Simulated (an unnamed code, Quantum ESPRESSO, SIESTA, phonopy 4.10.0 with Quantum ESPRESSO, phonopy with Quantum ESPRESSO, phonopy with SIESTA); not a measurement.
**Li3SCl (Pm-3m): converging finite-displacement phonons**

Wanted: convergence of finite-displacement phonons of Li3SCl (Pm-3m).

Calculated with Quantum ESPRESSO 7.5; DFT PBEsol, plane waves, GBRV ultrasoft pseudopotentials (first level).

The structure was built from a prototype and need not be the compound's stable phase.

**1. The structure**

Symmetry: Pm-3m, No. 221, cubic system. The conventional cell has a = 4.940 Å, b = 4.940 Å, c = 4.940 Å, α = 90.00°, β = 90.00°, γ = 90.00°. Nearest to Cl lie 12 Li at 3.49 Å. S has 6 Li at 2.47 Å nearest. Li has 2 S at 2.47 Å nearest. Farther neighbours and most contacts between anions are not listed.

Coordinates:

```cif
data_structure
_symmetry_space_group_name_H-M 'Pm-3m'
_symmetry_Int_Tables_number 221
_cell_length_a 4.9400
_cell_length_b 4.9400
_cell_length_c 4.9400
_cell_angle_alpha 90.000
_cell_angle_beta 90.000
_cell_angle_gamma 90.000
_cell_volume 120.55
loop_
_atom_site_label
_atom_site_type_symbol
_atom_site_symmetry_multiplicity
_atom_site_Wyckoff_symbol
_atom_site_fract_x
_atom_site_fract_y
_atom_site_fract_z
_atom_site_occupancy
Cl1 Cl 1 a 0.00000 0.00000 0.00000 1
S1 S 1 b 0.50000 0.50000 0.50000 1
Li1 Li 3 c 0.50000 0.50000 0.00000 1
```

**2. A probe with smearing**

A cheap run with smearing and empty bands tells whether the crystal has a gap, which sets the smearing width and the k meshes later on.

This step: DFT PBEsol, scalar-relativistic, plane waves, PAW; PAW set soft_1 (unnamed code).

Contents of input.yaml:

```yaml
crystal:
  lattice:
    - [4.94, 0.0, 0.0]
    - [0.0, 4.94, 0.0]
    - [0.0, 0.0, 4.94]
  atoms:
    - { symbol: Cl, position: [0.0, 0.0, 0.0] }
    - { symbol: S, position: [0.5, 0.5, 0.5] }
    - { symbol: Li, position: [0.5, 0.5, 0.0] }
    - { symbol: Li, position: [0.5, 0.0, 0.5] }
    - { symbol: Li, position: [0.0, 0.5, 0.5] }
kpoints:
  mp_grid: { grid: [4, 4, 4] }
hamiltonian:
  xc: pbesol
  pseudopotentials: { kind: paw, paw: { folder: soft_1 }, xc_functional: pbe }
scf:
  occupations: { method: gaussian, width: 0.1 }
output:
  forces: true
  stress: true
  eigenvalues: true
```

Started as:

```console
dft run input.yaml --threads 2 --pin off --max-ram 5120MiB --backend cpu --events-out ev --progress --plain --runs-dir out
```

Numbers of over 12 decimals in the logs are rounded to 6 here.

Output:

```text
Engine: dft, x86_64-unknown-linux-gnu
Pseudopotentials: kind: paw
Pseudopotential: Cl, paw, valence charge 7, recommended cutoff 420 eV (normal), soft_1/Cl.paw
Pseudopotential: S, paw, valence charge 6, recommended cutoff 420 eV (normal), soft_1/S.paw
Pseudopotential: Li, paw, valence charge 3, recommended cutoff 420 eV (normal), soft_1/Li.paw
Functional definition: PBEsol
  exchange = pbesol_x
  correlation = pbesol_c
Crystal: 5 atoms, lattice volume = 120.554 Å³
Basis set: ecut = 420 eV, 2373 PW (Γ), exchange–correlation on 72×72×72 points (8 copies of the dense FFT grid, shifted against one another)
Bands: 16, of which v1, the nominal top of the filled ones, is band 11 counted from 1 (10 counted from 0)
Symmetry: 48 space group operations
Space group: Pm-3m (ITA 221), of the structure as read, at distance tolerance 4.9e-5 Å
k-points: 10 of 64
Non-local potential: Cl, projectors of the file, l = 0: 2, l = 1: 2, l = 2: 1
[...]
Σ components = -2561.008411   (vs F -2561.008411, Δ=0.00e0)
--- Forces (eV/Å), atoms counted from 1 ---
  atom   1  Cl    -0.00000000     0.00000000    -0.00000000
  atom   2  S      0.00000000    -0.00000000    -0.00000000
  atom   3  Li     0.00000000     0.00000000    -0.00000000
  atom   4  Li     0.00000000    -0.00000000    -0.00000000
  atom   5  Li     0.00000000     0.00000000     0.00000000
  max |Σ_I F_I| component: 2.56e-29 eV/Å
--- Stress (GPa, compression-positive) ---
       -4.514116      -0.000000       0.000000
       -0.000000      -4.514116       0.000000
        0.000000       0.000000      -4.514116
  P = ⅓ Tr σ = -4.5141 GPa (-45.141 kbar)
--- Band table (eV; the first three rows and the last of 10) ---
  k-point 0: bands = [... 7 lower, -1.7100, -0.6906, -0.6906, -0.6906, 2.8626, 5.6030, 5.6030, 8.4605]
  k-point 1: bands = [... 7 lower, -1.5568, -1.0249, -0.8250, -0.8250, 3.6454, 5.7902, 5.8544, 7.3105]
  k-point 2: bands = [... 7 lower, -1.2320, -1.2320, -1.1328, -1.1328, 5.0695, 5.2682, 6.0905, 6.7936]
  k-point 9: bands = [... 7 lower, -1.6184, -1.0716, -1.0716, -1.0716, 5.0856, 5.0856, 5.0856, 7.5781]
[key lines of the parts left out:]
SCF converged after 8 iterations
Free energy (F): -2561.008411 eV
Fermi energy:    1.196380 eV
```

It took 4.6 s on 2 threads of Intel Xeon at 2.50GHz (Skylake/Cascade Lake), shared host; peak memory 0.34 GiB.

Numbers from this step:

| Property | Result |
| --- | --- |
| pressure | -4.514 GPa |
| gap on the k-mesh | 3.338 eV |
| volume per atom | 24.11 Å³ |

A gap of 3.3 eV opens on this mesh, so the crystal is taken as an insulator; the start stands at -4.5 GPa.

**3. Relaxing the cell, Quantum ESPRESSO PBEsol**

A level has its own equilibrium cell, which is sought here; levels that aren't relaxed below take the first one's cell. Plane waves with GBRV ultrasoft potentials: the basis doesn't move with the atoms and converges with the cutoff.

This step: DFT PBEsol, plane waves, GBRV ultrasoft pseudopotentials (Quantum ESPRESSO 7.5).

Contents of relax.py:

```python
import os
import numpy as np
from ase.io import read, write
from ase.calculators.espresso import Espresso, EspressoProfile
from ase.constraints import FixSymmetry
from ase.optimize import BFGS
from ase.filters import FrechetCellFilter

def calculator(label):
    return Espresso(profile=EspressoProfile(command='mpirun -n 2 pw.x -nk 2', pseudo_dir=os.path.abspath('pseudo')), directory=label,
                    pseudopotentials={'Cl': 'Cl.upf', 'S': 'S.upf', 'Li': 'Li.upf'}, kpts=(4, 4, 4),
                    input_data=dict(ecutwfc=61.0, ecutrho=366.0, occupations='smearing', smearing='gaussian', degauss=0.002, conv_thr=1e-10,
                                    mixing_beta=0.7, electron_maxstep=200, tprnfor=True, tstress=True))

atoms = read('POSCAR')
atoms.set_constraint(FixSymmetry(atoms, symprec=1e-3))
atoms.calc = calculator('relax')
opt = BFGS(FrechetCellFilter(atoms), trajectory='relax.traj')
if not opt.run(fmax=0.002, steps=80):
    raise RuntimeError('relaxation not converged')
print('cell', atoms.cell.cellpar().round(4), 'volume per atom', round(atoms.get_volume() / len(atoms), 4))
```

Contents of POSCAR:

```
Cl S  Li
 1.0000000000000000
     4.9400000000000004    0.0000000000000000    0.0000000000000000
     0.0000000000000000    4.9400000000000004    0.0000000000000000
     0.0000000000000000    0.0000000000000000    4.9400000000000004
 Cl  S   Li 
   1   1   3
Direct
  0.0000000000000000  0.0000000000000000  0.0000000000000000
  0.5000000000000000  0.5000000000000000  0.5000000000000000
  0.5000000000000000  0.5000000000000000  0.0000000000000000
  0.5000000000000000  0.0000000000000000  0.5000000000000000
  0.0000000000000000  0.5000000000000000  0.5000000000000000
```

Started as:

```console
python relax.py
```

Output:

```text
[clock times left out]
Step          Energy          fmax
BFGS:    0    -1371.293853        0.680838
BFGS:    1    -1371.313537        0.668843
BFGS:    2    -1371.632784        0.383196
BFGS:    3    -1371.756378        0.013954
BFGS:    4    -1371.756510        0.001861
cell [ 4.5445  4.5445  4.5445 90.     90.     90.    ] volume per atom 18.7705
```

The steps of the relaxation:

| step | energy less that of the first step (eV) | volume (Å³) |
| --- | --- | --- |
| 1 | 0.0000 | 120.55 |
| 2 | -0.0197 | 119.85 |
| 3 | -0.3389 | 106.30 |
| 4 | -0.4625 | 94.28 |
| 5 | -0.4627 | 93.85 |

```csv
"conventional cell, symmetrised",before,after,change
a (Å),4.940,4.544,-8.0 %
b (Å),4.940,4.544,-8.0 %
c (Å),4.940,4.544,-8.0 %
volume (Å³/atom),24.11,18.77,-22.1 %
```

The relaxed structure:

```
Cl S Li
1.0
     4.54446    0.00000    0.00000
     0.00000    4.54446    0.00000
     0.00000    0.00000    4.54446
Cl S Li
1 1 3
Direct
  0.00000 0.00000 0.00000
  0.50000 0.50000 0.50000
  0.50000 0.50000 0.00000
  0.50000 0.00000 0.50000
  0.00000 0.50000 0.50000
```

Worked out from the results:

```
volume per atom : 18.77 Å³
```

The cutoff is raised for this step, since the stress converges more slowly than the forces and a low one would shrink the cell.

**4. Forces on displaced atoms, Quantum ESPRESSO PBEsol (own cell)**

At the zone centre all cells move alike, so single atoms of the unit cell are moved, by 0.02 Å along the few directions that symmetry leaves unlike. A plane-wave run of another program serves as the yardstick of the series.

Contents of forces.py:

```python
import os
import numpy as np
from ase.io import read, write
from ase.calculators.espresso import Espresso, EspressoProfile
from glob import glob

def calculator(label):
    return Espresso(profile=EspressoProfile(command='mpirun -n 2 pw.x -nk 2', pseudo_dir=os.path.abspath('pseudo')), directory=label,
                    pseudopotentials={'Cl': 'Cl.upf', 'S': 'S.upf', 'Li': 'Li.upf'}, kpts=(4, 4, 4),
                    input_data=dict(ecutwfc=45.0, ecutrho=270.0, occupations='smearing', smearing='gaussian', degauss=0.002, conv_thr=1e-10,
                                    mixing_beta=0.7, electron_maxstep=200, tprnfor=True, tstress=False))

forces = []
for name in sorted(glob('POSCAR-*')):
    atoms = read(name, format='vasp')
    atoms.calc = calculator(name.replace('POSCAR', 'disp'))
    forces.append(atoms.get_forces())
    print(name, 'energy', round(atoms.get_potential_energy(), 6), 'eV  largest force', round(float(abs(forces[-1]).max()), 5), 'eV/A', flush=True)
np.save('forces.npy', np.array(forces))
```

Contents of POSCAR:

```
Cl S  Li
 1.0000000000000000
     4.5444579000000020    0.0000000000000000    0.0000000000000000
     0.0000000000000000    4.5444579000000020    0.0000000000000000
     0.0000000000000000    0.0000000000000000    4.5444579000000020
 Cl  S   Li 
   1   1   3
Direct
  0.0000000000000000  0.0000000000000000  0.0000000000000000
  0.5000000000000000  0.5000000000000000  0.5000000000000000
  0.5000000000000000  0.5000000000000000  0.0000000000000000
  0.5000000000000000  0.0000000000000000  0.5000000000000000
  0.0000000000000000  0.5000000000000000  0.5000000000000000
```

Contents of displace.py:

```python
import phonopy
from phonopy.interface.calculator import read_crystal_structure, write_supercells_with_displacements

cell, info = read_crystal_structure('POSCAR', interface_mode='vasp')
ph = phonopy.Phonopy(cell, supercell_matrix=[1, 1, 1], primitive_matrix='P')
ph.generate_displacements(distance=0.02)
write_supercells_with_displacements('vasp', ph.supercell, ph.supercells_with_displacements)
ph.save('phonopy_disp.yaml')
print(len(ph.supercells_with_displacements), 'displaced supercells of', len(ph.supercell), 'atoms')
```

Started as:

```console
python displace.py
python forces.py
```

Output:

```text
POSCAR-001 energy -1371.754597 eV  largest force 0.0235 eV/A
POSCAR-002 energy -1371.753054 eV  largest force 0.15503 eV/A
POSCAR-003 energy -1371.753888 eV  largest force 0.10568 eV/A
```

The largest force components lie between 0.024 and 0.16 eV/Å. The forces are taken at 45 Ry, well under the cutoff of the relaxation, so they carry a larger basis error.

**5. Force constants by phonopy, Quantum ESPRESSO PBEsol (own cell)**

Forces over shifts give the constants, symmetry fills in the rest, and the drift of the forces is removed so that the acoustic modes vanish at Γ.

Contents of phonons.py:

```python
import numpy as np
import phonopy

ph = phonopy.load('phonopy_disp.yaml', produce_fc=False, is_nac=False)
f = np.load('forces.npy')
ph.forces = f - f.mean(axis=1, keepdims=True)
ph.produce_force_constants()
ph.symmetrize_force_constants()
ph.run_qpoints([[0, 0, 0]])
print('THz', np.round(ph.qpoints.frequencies[0], 3))
ph.set_irreps([0, 0, 0], degeneracy_tolerance=0.05)
ph.show_irreps()
```

Started as:

```console
python phonons.py
```

Output:

```text
THz [-4.544 -4.544 -4.544 -3.91  -3.91  -3.91  -0.    -0.     0.     4.984
  4.984  4.984 17.586 17.586 17.586]

-------------------------------
  Irreducible representations
-------------------------------
q-point: [0. 0. 0.]
Point group: m-3m
Point group at q-point: m-3m

Original rotation matrices:

     1         2         3         4         5         6
 --------  --------  --------  --------  --------  --------
  1  0  0  -1  0  0   0 -1  0   0  1  0  -1  0  0   1  0  0
  0  1  0   0 -1  0   1  0  0  -1  0  0   0 -1  0   0  1  0
  0  0  1   0  0 -1   0  0  1   0  0 -1   0  0  1   0  0 -1

     7         8         9        10        11        12
 --------  --------  --------  --------  --------  --------
  0  1  0   0 -1  0   1  0  0  -1  0  0   0 -1  0   0  1  0
 -1  0  0   1  0  0   0 -1  0   0  1  0  -1  0  0   1  0  0
  0  0  1   0  0 -1   0  0 -1   0  0  1   0  0 -1   0  0  1

    13        14        15        16        17        18
 --------  --------  --------  --------  --------  --------
 -1  0  0   1  0  0   0  1  0   0 -1  0   0  0  1   0  0 -1
  0  1  0   0 -1  0   1  0  0  -1  0  0   1  0  0  -1  0  0
  0  0 -1   0  0  1   0  0 -1   0  0  1   0  1  0   0 -1  0

    19        20        21        22        23        24
 --------  --------  --------  --------  --------  --------
  0  0  1   0  0 -1   0  0  1   0  0 -1   0  0  1   0  0 -1
  0 -1  0   0  1  0  -1  0  0   1  0  0   0  1  0   0 -1  0
  1  0  0  -1  0  0   0 -1  0   0  1  0  -1  0  0   1  0  0

    25        26        27        28        29        30
 --------  --------  --------  --------  --------  --------
  0  0 -1   0  0  1   0  0 -1   0  0  1   0  0 -1   0  0  1
  1  0  0  -1  0  0   0 -1  0   0  1  0  -1  0  0   1  0  0
  0 -1  0   0  1  0  -1  0  0   1  0  0   0  1  0   0 -1  0

    31        32        33        34        35        36
 --------  --------  --------  --------  --------  --------
  0  0 -1   0  0  1   0  1  0   0 -1  0   1  0  0  -1  0  0
[...]
37        38        39        40        41        42
 --------  --------  --------  --------  --------  --------
[...]
43        44        45        46        47        48
 --------  --------  --------  --------  --------  --------
[...]
Transformation matrix:

 1.000  0.000  0.000
 0.000  1.000  0.000
 0.000  0.000  1.000

Rotation matrices after transformation matrix:

     E         i        C4        S4       C4^2       sgh
 --------  --------  --------  --------  --------  --------
[...]
C4        S4       C4^2       sgh       C2        sgd
 --------  --------  --------  --------  --------  --------
[...]
C4^2       sgh       C2        sgd       C3        S6
 --------  --------  --------  --------  --------  --------
[...]
C2        sgd       C3        S6        C4        S4
 --------  --------  --------  --------  --------  --------
[...]
C3        S6        C2        sgd       C3        S6
 --------  --------  --------  --------  --------  --------
[...]
C4        S4        C3        S6        C4        S4
 --------  --------  --------  --------  --------  --------
[...]
0  1  0   0 -1  0   0  0  1   0  0 -1   0  0  1   0  0 -1
  1  0  0  -1  0  0   1  0  0  -1  0  0   0 -1  0   0  1  0

    C3        S6        C2        sgd       C3        S6
 --------  --------  --------  --------  --------  --------
  0 -1  0   0  1  0  -1  0  0   1  0  0   0 -1  0   0  1  0
  0  0  1   0  0 -1   0  0  1   0  0 -1   0  0 -1   0  0  1
 -1  0  0   1  0  0   0  1  0   0 -1  0   1  0  0  -1  0  0

    C2        sgd       C3        S6        C4        S4
 --------  --------  --------  --------  --------  --------
 -1  0  0   1  0  0   0  1  0   0 -1  0   1  0  0  -1  0  0
  0  0 -1   0  0  1   0  0 -1   0  0  1   0  0 -1   0  0  1
  0 -1  0   0  1  0  -1  0  0   1  0  0   0  1  0   0 -1  0

Character table:

  1 (  -4.544): T1u
    ( 3,   0.0) ( 3, 180.0) ( 1,   0.0) ( 1, 180.0) ( 1, 180.0) ( 1,   0.0)
    ( 1,   0.0) ( 1, 180.0) ( 1, 180.0) ( 1,   0.0) ( 1, 180.0) ( 1,   0.0)
    ( 1, 180.0) ( 1,   0.0) ( 1, 180.0) ( 1,   0.0) ( 0,   0.0) ( 0,   0.0)
    ( 1, 180.0) ( 1,   0.0) ( 0,   0.0) ( 0,   0.0) ( 1,   0.0) ( 1, 180.0)
    ( 0,   0.0) ( 0,   0.0) ( 1, 180.0) ( 1,   0.0) ( 0,   0.0) ( 0,   0.0)
    ( 1,   0.0) ( 1, 180.0) ( 0,   0.0) ( 0,   0.0) ( 1,   0.0) ( 1, 180.0)
    ( 0,   0.0) ( 0,   0.0) ( 1, 180.0) ( 1,   0.0) ( 0,   0.0) ( 0,   0.0)
    ( 1, 180.0) ( 1,   0.0) ( 0,   0.0) ( 0,   0.0) ( 1,   0.0) ( 1, 180.0)

  4 (  -3.910): T2u
    ( 3,   0.0) ( 3, 180.0) ( 1, 180.0) ( 1,   0.0) ( 1, 180.0) ( 1,   0.0)
    ( 1, 180.0) ( 1,   0.0) ( 1, 180.0) ( 1,   0.0) ( 1,   0.0) ( 1, 180.0)
    ( 1, 180.0) ( 1,   0.0) ( 1,   0.0) ( 1, 180.0) ( 0,   0.0) ( 0,   0.0)
    ( 1,   0.0) ( 1, 180.0) ( 0,   0.0) ( 0,   0.0) ( 1, 180.0) ( 1,   0.0)
    ( 0,   0.0) ( 0,   0.0) ( 1,   0.0) ( 1, 180.0) ( 0,   0.0) ( 0,   0.0)
    ( 1, 180.0) ( 1,   0.0) ( 0,   0.0) ( 0,   0.0) ( 1, 180.0) ( 1,   0.0)
    ( 0,   0.0) ( 0,   0.0) ( 1,   0.0) ( 1, 180.0) ( 0,   0.0) ( 0,   0.0)
    ( 1,   0.0) ( 1, 180.0) ( 0,   0.0) ( 0,   0.0) ( 1, 180.0) ( 1,   0.0)

  7 (   0.000): T1u
[...]
10 (   4.984): T1u
[...]
13 (  17.586): T1u
    ( 3,   0.0) ( 3, 180.0) ( 1,   0.0) ( 1, 180.0) ( 1, 180.0) ( 1,   0.0)
    ( 1,   0.0) ( 1, 180.0) ( 1, 180.0) ( 1,   0.0) ( 1, 180.0) ( 1,   0.0)
    ( 1, 180.0) ( 1,   0.0) ( 1, 180.0) ( 1,   0.0) ( 0,   0.0) ( 0,   0.0)
    ( 1, 180.0) ( 1,   0.0) ( 0,   0.0) ( 0,   0.0) ( 1,   0.0) ( 1, 180.0)
    ( 0,   0.0) ( 0,   0.0) ( 1, 180.0) ( 1,   0.0) ( 0,   0.0) ( 0,   0.0)
    ( 1,   0.0) ( 1, 180.0) ( 0,   0.0) ( 0,   0.0) ( 1,   0.0) ( 1, 180.0)
    ( 0,   0.0) ( 0,   0.0) ( 1, 180.0) ( 1,   0.0) ( 0,   0.0) ( 0,   0.0)
    ( 1, 180.0) ( 1,   0.0) ( 0,   0.0) ( 0,   0.0) ( 1,   0.0) ( 1, 180.0)
```

Worked out from the results:

```yaml
highest_optical_zone_centre_mode_no_lo_to_term: 586.6 cm⁻¹
lowest_optical_zone_centre_mode: -151.6 cm⁻¹
```

No LO-TO term; unit eigenvectors of the mass-weighted matrix. Modes at Γ, with each element's share of the kinetic energy (negative means imaginary):

```csv
mode,frequency (cm⁻¹),symmetry,Cl %,S %,Li %
1,-151.6,T1u,32,0,68
2,-151.6,T1u,32,0,68
3,-151.6,T1u,32,0,68
4,-130.4,T2u,0,0,100
5,-130.4,T2u,0,0,100
6,-130.4,T2u,0,0,100
7,0.0,T1u,40,36,24
8,0.0,T1u,40,36,24
9,0.0,T1u,40,36,24
10,166.3,T1u,28,48,24
11,166.3,T1u,28,48,24
12,166.3,T1u,28,48,24
13,586.6,T1u,0,15,85
14,586.6,T1u,0,15,85
15,586.6,T1u,0,15,85
```

Displacements in mode 2 (-151.6 cm⁻¹), the largest set to 1:
```
Cl1 -0.13  0.15 -0.43
S2   0.01 -0.01  0.02
Li3  0.29 -0.35  0.10
Li4  0.29 -0.04  1.00
Li5  0.03 -0.35  1.00
```

Displacements in mode 5 (-130.4 cm⁻¹), the largest set to 1:
```
Cl1  0.00  0.00  0.00
S2   0.00  0.00  0.00
Li3  0.31 -0.06  0.00
Li4 -0.31  0.00 -1.00
Li5  0.00  0.06  1.00
```

The lowest optical mode at Γ is imaginary, 152i cm⁻¹.

**6. Displaced cells, basis TZP**

Each added shell lets the density follow the moving atom better, at a higher cost. Strictly confined atomic orbitals (TZP) keep the basis small; forces then carry an error of the basis and a ripple from the real-space grid.

This step: DFT PBEsol, numerical atomic orbitals (TZP), PseudoDojo norm-conserving pseudopotentials converted to PSML (SIESTA 5.4.2).

Contents of forces.py:

```python
import os
import numpy as np
from ase.io import read, write
from ase.units import Rydberg
from ase.calculators.siesta import Siesta
from ase.calculators.siesta.parameters import Species
from glob import glob

def calculator(label):
    return Siesta(label='siesta', directory=label, command='mpirun -n 2 siesta < PREFIX.fdf > PREFIX.out', xc='PBEsol', basis_set='TZP',
                  energy_shift=0.005 * Rydberg, mesh_cutoff=800 * Rydberg, spin='non-polarized', pseudo_path=os.path.abspath('pseudo'), symlink_pseudos=True,
                  species=[Species(symbol=e, basis_set='TZP', pseudopotential=e + '.psml') for e in ['Cl', 'S', 'Li']],
                  fdf_arguments={'kgrid.MonkhorstPack': ['4 0 0 0.0', '0 4 0 0.0', '0 0 4 0.0'], 'SCF.DM.Tolerance': 1e-6, 'MaxSCFIterations': 200, 'SCF.MustConverge': True,
                                 'ElectronicTemperature': '0.01 eV', 'SCF.Mixer.Weight': 0.2, 'SCF.Mixer.History': 8, 'Diag.ParallelOverK': True, 'PAO.Polarization.NonPerturbative': True,
                                 'Grid.CellSampling': ['0.5 0.5 0.0', '0.5 0.0 0.5', '0.0 0.5 0.5']})

forces = []
for name in sorted(glob('POSCAR-*')):
    atoms = read(name, format='vasp')
    atoms.calc = calculator(name.replace('POSCAR', 'disp'))
    forces.append(atoms.get_forces())
    print(name, 'energy', round(atoms.get_potential_energy(), 6), 'eV  largest force', round(float(abs(forces[-1]).max()), 5), 'eV/A', flush=True)
np.save('forces.npy', np.array(forces))
```

POSCAR is that of step 4.

displace.py is that of step 4.

Started as:

```console
python displace.py
python forces.py
```

Output:

```text
POSCAR-001 energy -1335.078777 eV  largest force 0.02392 eV/A
POSCAR-002 energy -1335.0771 eV  largest force 0.16754 eV/A
POSCAR-003 energy -1335.07801 eV  largest force 0.11332 eV/A
```

Hardware: 2 MPI ranks.

The largest force components lie between 0.024 and 0.17 eV/Å.

(Continued in part 2 of 3.)

[Host names and launcher messages were left out of these logs when they were recorded.]

[Logs are printed without paths, hosts, clocks, repeated set-up lines and the standing remarks that a program may print on its own settings, such as how far it seeks lower states.]

[Hosts, paths, dates, database ids (printed as entryN), source tags and the programs' standing remarks are cut or masked in the printed files.]
